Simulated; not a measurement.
# Screened interactions in KIrO3 (cubic perovskite) (Pm-3m)

Aim: U, U′ and J for the Ir d shell of KIrO3 (cubic perovskite) (Pm-3m).

Program: an electronic-structure code. Level of theory: non-magnetic LDA, then constrained RPA, plane waves, PAW. Results are calculated unless marked as measured.

The structure was built from a prototype and need not be the compound's stable phase.

### Step 1. The starting structure

The structure is cubic, space group Pm-3m (No. 221). Conventional cell: a = 3.853 Å, b = 3.853 Å, c = 3.853 Å, α = 90.00°, β = 90.00°, γ = 90.00°. K has 12 O at 2.72 Å nearest. Ir has 6 O at 1.93 Å nearest. Nearest to O lie 2 Ir at 1.93 Å and 4 K at 2.72 Å. Farther neighbours and most contacts between anions are not listed.

The structure was relaxed with LDA. The structure type comes from a generator and need not be one that this composition takes. The structure was generated from a model, not taken from a measurement. The runs that relaxed it are not among those shown. The program's search for lower electronic states was switched off, so nothing shows that the state found is the lowest. Spin-orbit coupling is left out unless a step names it. The default PAW set here is soft_2. Its files were made with PBE.

### Step 2. LDA bands and orbital weights

This step: DFT, LDA, plane waves, PAW.

Input file input.yaml:

```yaml
crystal:
  lattice:
    - [0.0, -3.85291863, 0.0]
    - [0.0, 0.0, 3.85291863]
    - [-3.85291863, 0.0, 0.0]
  atoms:
    - { symbol: K, position: [0.0, 0.0, 0.0] }
    - { symbol: Ir, position: [0.5, 0.5, 0.5] }
    - { symbol: O, position: [0.5, 0.5, 0.0] }
    - { symbol: O, position: [0.5, 0.0, 0.5] }
    - { symbol: O, position: [0.0, 0.5, 0.5] }
kpoints:
  mp_grid: { grid: [8, 8, 8] }
  band_path:
    path:
      - [[0.0, 0.0, 0.0], [0.0, 0.5, 0.0], [0.5, 0.5, 0.0], [0.0, 0.0, 0.0], [0.5, 0.5, 0.5], [0.0, 0.5, 0.0]]
      - [[0.5, 0.5, 0.5], [0.5, 0.5, 0.0]]
    npoints: 10
hamiltonian:
  xc: lda
scf:
  occupations: { method: gaussian, width: 0.08 }
  n_extra_bands: 19
  max_iter: 150
  lower_state_search: "off"
output:
  eigenvalues: true
  forces: true
  stress: true
  fatbands: true
  write_density: true
  write_potential: true
  elf: true
  volumetric_format: npy
```

Launch:

```sh
> dft run input.yaml --threads 4 --pin off --max-ram 9216MiB --backend cpu --events-out ev --progress --plain --runs-dir out
```

Numbers of over 12 decimals in the logs are rounded to 6 here.

What it wrote:

```text
scf.n_extra_bands = 19 over 22 filled bands (N_el = 44.0): the run solves 41 bands
Engine: dft, aarch64-unknown-linux-gnu
Pseudopotentials: kind: paw
Pseudopotential: K, paw, valence charge 9, recommended cutoff 420 eV (normal), K.paw
Pseudopotential: Ir, paw, valence charge 17, recommended cutoff 420 eV (normal), Ir.paw
Pseudopotential: O, paw, valence charge 6, recommended cutoff 420 eV (normal), O.paw
Functional definition: SPW92
  exchange = slater_x
  correlation = pw_c
Crystal: 5 atoms, lattice volume = 57.197 Å³
Basis set: ecut = 420 eV, 1141 PW (Γ)
Bands: 41, of which v1, the nominal top of the filled ones, is band 22 counted from 1 (21 counted from 0)
Symmetry: 48 space group operations
Space group: Pm-3m (ITA 221), of the structure as read, at distance tolerance 3.9e-5 Å
k-points: 35 of 512
Non-local potential: K, projectors of the file, l = 0: 3, l = 1: 2, l = 2: 2
Non-local potential: Ir, projectors of the file, l = 0: 3, l = 1: 2, l = 2: 2, l = 3: 1
Non-local potential: O, projectors of the file, l = 0: 2, l = 1: 2, l = 2: 1
PAW form: soft (Blöchl's): semilocal exchange-correlation on the pseudo side does not see the compensation charge
PAW frozen core: K, regenerated for the run's functional, and the local potential with it (the file was generated under x = pbe(κ = 0.804, μ = 0.219515), c = pbe(β = 0.066725))
PAW frozen core: Ir, regenerated for the run's functional, and the local potential with it (the file was generated under x = pbe(κ = 0.804, μ = 0.219515), c = pbe(β = 0.066725))
PAW frozen core: O, regenerated for the run's functional, and the local potential with it (the file was generated under x = pbe(κ = 0.804, μ = 0.219515), c = pbe(β = 0.066725))
PAW one-centre angular grid: K, 110 points (default); XC on 64 Gauss nodes
PAW one-centre angular grid: Ir, 590 points (default); XC on 64 Gauss nodes
PAW one-centre angular grid: O, 110 points (default); XC on 64 Gauss nodes
Initial density: superposition of atomic densities (neutral atoms: chi_scale 0, normalization atom), corrected by the library's trained network
Initial wavefunctions: pseudopotential atomic-orbital guess
Functional: x = slater, c = lda
SCF iter   1: F=—  HF=-14823.051876 eV  |F-HF|=—  |Δ(HF+E_count)|=         —  Δρ=1.74e-2  dr2=1.31e-1  ethr=1.77e-3  ⟨swp⟩=5.2  Hψ=6194  notcnv=0  defer=290
preconditioner: auto → LDOS  [metal: Δε(μ)=0.062 eV  Ē_g=21.323 eV  σ=0.080 eV  W_gap=0.40  n_scr=18 (ndim 8)  ℏωp=29.5 eV  f_vac=0.014  D(μ)=3.07/eV (n_scr^D=26)  β→1.0]
SCF iter   2: F=—  HF=-14823.019900 eV  |F-HF|=—  |Δ(HF+E_count)|=   3.20e-2  Δρ=6.79e-3  dr2=1.55e-2  ethr=2.98e-4  ⟨swp⟩=2.9  Hψ=2579  notcnv=0  defer=350
SCF iter   3: F=—  HF=-14823.016611 eV  |F-HF|=—  |Δ(HF+E_count)|=   3.29e-3  Δρ=3.59e-3  dr2=7.57e-3  ethr=3.53e-5  ⟨swp⟩=2.0  Hψ=1977  notcnv=0  defer=350
SCF iter   4: F=—  HF=-14823.015356 eV  |F-HF|=—  |Δ(HF+E_count)|=   1.26e-3  Δρ=1.88e-3  dr2=2.11e-3  ethr=1.72e-5  ⟨swp⟩=1.0  Hψ=1084  notcnv=0  defer=350
SCF iter   5: F=—  HF=-14823.014921 eV  |F-HF|=—  |Δ(HF+E_count)|=   4.35e-4  Δρ=5.27e-4  dr2=1.86e-4  ethr=4.80e-6  ⟨swp⟩=1.1  Hψ=1124  notcnv=0  defer=350
SCF iter   6: F=—  HF=-14823.014880 eV  |F-HF|=—  |Δ(HF+E_count)|=   4.07e-5  Δρ=1.52e-4  dr2=1.24e-5  ethr=4.23e-7  ⟨swp⟩=2.5  Hψ=1499  notcnv=0  defer=350
SCF iter   7: F=—  HF=-14823.014874 eV  |F-HF|=—  |Δ(HF+E_count)|=   5.89e-6  Δρ=1.39e-5  dr2=8.37e-8  ethr=2.27e-10  ⟨swp⟩=13.5  Hψ=10609  notcnv=0
SCF iter   8: F=-14823.014874 eV  HF=-14823.014874 eV  |F-HF|=1.18e-10  |Δ(HF+E_count)|=   1.01e-8  Δρ=1.32e-6  dr2=7.28e-10  ethr=1.90e-10  ⟨swp⟩=5.2  Hψ=6029  notcnv=0
SCF 1 converged in 8 iterations: F = -14823.014874 eV  dr2 = 7.28e-10
  greatest PAW one-centre occupation: 1.000 electrons in one spin orbital (limit 2), on the Ir atom at site 1 (counted from 0), in its partial waves of l = 0
NSCF: frozen V_eff on 62 k-points
SCF converged after 8 iterations
Free energy (F): -14823.014874 eV
Harris-Foulkes:  -14823.014874 eV  (|F-HF|=1.18e-10)
Internal energy: -14823.003796 eV  (E = F + TS)
E sigma→0 (E₀):  -14823.009335 eV
Entropy (-TS):   -0.011078 eV (-2.216 meV/atom)
Fermi energy:    11.647898 eV
--- Per-component energies (eV) ---
  E_band       = -325.703789
  E_kinetic    = 1398.824192
  E_local      = -3200.627627  (includes V_loc(G=0)·N_el)
  E_nonlocal   = 245.449740
  E_hartree    = 1174.641532
  E_xc         = -615.197672
  E_vxc        = -740.918176  (∫ρ·V_xc dr)
  E_paw        = -10136.644015  (= ΣΔE_a)
  E_vpaw       = -377.722744  (= ΣTr[D̂ρ^β])
  E_aug_tail   = 0.007621  (compensation charges beyond the density's cutoff)
  E_ewald      = -3690.417435
  E_core_change = 0.959867  (= ΣΔE_core)
  E_smearing   = -0.011078  (= −TS)
  E_closure    = 0.000000  (closes the sum)
  Σ components = -14823.014874   (vs F -14823.014874, Δ=0.00e0)
--- Forces (eV/Å), atoms counted from 1 ---
  atom   1  K     -0.00000000    -0.00000000     0.00000000
  atom   2  Ir    -0.00000000    -0.00000000     0.00000000
  atom   3  O     -0.00000000     0.00000000     0.00000000
  atom   4  O     -0.00000000     0.00000000     0.00000000
  atom   5  O     -0.00000000     0.00000000    -0.00000000
  max |Σ_I F_I| component: 1.05e-28 eV/Å
--- Stress (GPa, compression-positive) ---
       -0.565659       0.000000       0.000000
        0.000000      -0.565659       0.000000
        0.000000       0.000000      -0.565659
  P = ⅓ Tr σ = -0.5657 GPa (-5.657 kbar)
--- Band table (eV; the first three rows and the last of 35) ---
  k-point 0: bands = [... 18 lower, 8.7978, 8.7978, 9.1158, 9.1158, 9.1158, 11.3517, 11.3517, 17.1453, ... 15 higher]
  k-point 1: bands = [... 18 lower, 8.7116, 8.9460, 8.9460, 9.6151, 9.6151, 11.3536, 12.3522, 17.4970, ... 15 higher]
  k-point 2: bands = [... 18 lower, 8.5124, 8.8877, 8.8877, 10.6230, 10.6230, 11.3577, 13.6776, 18.4424, ... 15 higher]
  k-point 34: bands = [... 18 lower, 10.0110, 10.0110, 12.4980, 12.4980, 12.4980, 18.3379, 18.3379, 19.1263, ... 15 higher]
```

It took 2.6 s on 4 threads of Arm Neoverse V2, shared host; peak memory 0.39 GiB; 9.5 s of CPU time.

Numbers from this step:

* pressure: -0.5657 GPa

The electronic bands at the labelled points (eV, zero at the Fermi level):

```csv
point,band 18,band 19,band 20,band 21,band 22,band 23,band 24,band 25
Γ,-2.85,-2.85,-2.85,-2.53,-2.53,-2.53,-0.30,-0.30
halfway,-3.59,-3.14,-2.76,-2.76,-1.02,-1.02,-0.29,2.03
X,-3.79,-3.40,-2.86,-2.86,-0.28,0.13,0.13,3.04
halfway,-3.47,-3.25,-2.35,-1.12,0.09,0.19,0.97,4.90
M,-3.21,-3.21,-1.68,0.06,0.06,0.59,1.23,6.69
halfway,-3.48,-3.14,-2.42,-1.15,-0.99,-0.71,0.81,3.67
Γ,-2.85,-2.85,-2.85,-2.53,-2.53,-2.53,-0.30,-0.30
halfway,-2.64,-2.64,-2.28,-0.81,-0.52,-0.52,3.65,3.65
R,-1.64,-1.64,-1.64,0.85,0.85,0.85,6.69,6.69
halfway,-2.61,-2.48,-2.20,-0.53,0.21,0.33,3.61,5.29
X,-3.79,-3.40,-2.86,-2.86,-0.28,0.13,0.13,3.04
jump to R,-1.64,-1.64,-1.64,0.85,0.85,0.85,6.69,6.69
halfway,-2.31,-2.31,-1.66,0.35,0.35,0.71,4.31,6.69
M,-3.21,-3.21,-1.68,0.06,0.06,0.59,1.23,6.69
```

Of the projections kept (Ir 5d, O 2p), the largest for each band there; the rest of the weight can lie on other orbitals:

```csv
point,band 18,band 19,band 20,band 21,band 22,band 23,band 24,band 25
Γ,O 2p 0.99,O 2p 0.99,O 2p 0.99,O 2p 0.97,O 2p 0.97,O 2p 0.97,Ir 5d 0.75,Ir 5d 0.75
X,Ir 5d 1.00,O 2p 0.97,O 2p 0.98,O 2p 0.98,Ir 5d 0.77,O 2p 0.59,O 2p 0.59,Ir 5d 0.47
M,O 2p 0.94,O 2p 0.94,O 2p 0.99,O 2p 0.56,O 2p 0.56,Ir 5d 0.51,Ir 5d 0.61,O 2p 0.53
Γ,O 2p 0.99,O 2p 0.99,O 2p 0.99,O 2p 0.97,O 2p 0.97,O 2p 0.97,Ir 5d 0.75,Ir 5d 0.75
R,O 2p 1.00,O 2p 1.00,O 2p 1.00,O 2p 0.49,O 2p 0.49,O 2p 0.49,O 2p 0.53,O 2p 0.53
X,Ir 5d 1.00,O 2p 0.97,O 2p 0.98,O 2p 0.98,Ir 5d 0.77,O 2p 0.59,O 2p 0.59,Ir 5d 0.47
```

ELF in the ac plane at fractional y = 0.500, with atoms of Ir and O within 0.2 Å of it. It is the smooth field of the valence electrons, not physical close to the nuclei.

Ten even steps from '0' (0.01) to '9' (0.82), each cell a mean:
```
00048975897300
00026898985100
42112455532013
87312332321257
99633666652389
78833776863598
36843664662585
68843776763597
99733676763489
98422333332268
54112344331124
10014788863100
00048986897200
00159963798400
```
Columns run along a (3.9 Å), rows up along c (3.9 Å). Atoms in or near the plane, at fractional coordinates: Ir at (0.50, 0.50), O at (0.50, 0.00), O at (0.00, 0.50).

Valence density in the ac plane at fractional y = 0.500, with atoms of Ir and O within 0.2 Å of it. It is the smooth field of the valence electrons, not physical close to the nuclei.

Values in e/Å³, 14 rows by 14 columns, each cell a mean:
```
0.0 0.0 0.1 0.2 0.7 2.4 4.8 5.7 4.3 1.6 0.5 0.2 0.1 0.0
0.1 0.1 0.1 0.2 0.5 1.3 2.4 2.9 2.1 0.9 0.3 0.1 0.1 0.1
0.2 0.2 0.1 0.2 0.3 0.7 1.1 1.2 1.0 0.5 0.3 0.2 0.1 0.2
0.6 0.5 0.3 0.3 0.4 0.9 1.3 1.5 1.2 0.7 0.4 0.3 0.3 0.5
2.0 1.5 0.7 0.5 0.9 2.4 3.8 4.3 3.6 1.8 0.7 0.5 0.9 1.6
5.5 3.7 1.6 0.9 1.6 4.8 7.5 8.1 7.1 3.6 1.2 1.0 2.1 4.3
7.2 5.1 2.1 1.1 2.0 5.7 8.5 8.9 8.1 4.3 1.5 1.2 2.9 5.7
6.1 4.2 1.8 1.0 1.8 5.2 8.0 8.5 7.5 3.8 1.3 1.1 2.4 4.8
3.1 2.1 1.0 0.6 1.1 3.2 5.2 5.7 4.8 2.4 0.9 0.7 1.3 2.4
0.8 0.6 0.4 0.3 0.5 1.1 1.8 2.0 1.6 0.9 0.4 0.3 0.5 0.7
0.2 0.2 0.2 0.2 0.3 0.6 1.0 1.1 0.9 0.5 0.3 0.2 0.2 0.2
0.1 0.1 0.1 0.2 0.4 1.0 1.8 2.1 1.6 0.7 0.3 0.1 0.1 0.1
0.0 0.0 0.1 0.2 0.6 2.1 4.2 5.1 3.7 1.5 0.5 0.2 0.1 0.0
0.0 0.0 0.1 0.2 0.8 3.1 6.1 7.2 5.5 2.0 0.6 0.2 0.1 0.0
```
Columns run along a (3.9 Å), rows up along c (3.9 Å). Atoms in or near the plane, at fractional coordinates: Ir at (0.50, 0.50), O at (0.50, 0.00), O at (0.00, 0.50).

(Part 1 of 2 ends here.)

[Paths, hosts, dates, memory and timing lines, banners, echoed tables and standing remarks are left out of the program output.]

[Logs are printed without paths, hosts, clocks, repeated set-up lines and the standing remarks that a program may print on its own settings, such as how far it seeks lower states.]

[Runs of the session that timed out or met a known fault of the program may be left out.]

[Hosts, paths, dates, database ids (printed as entryN), source tags and the programs' standing remarks are cut or masked in the printed files.]
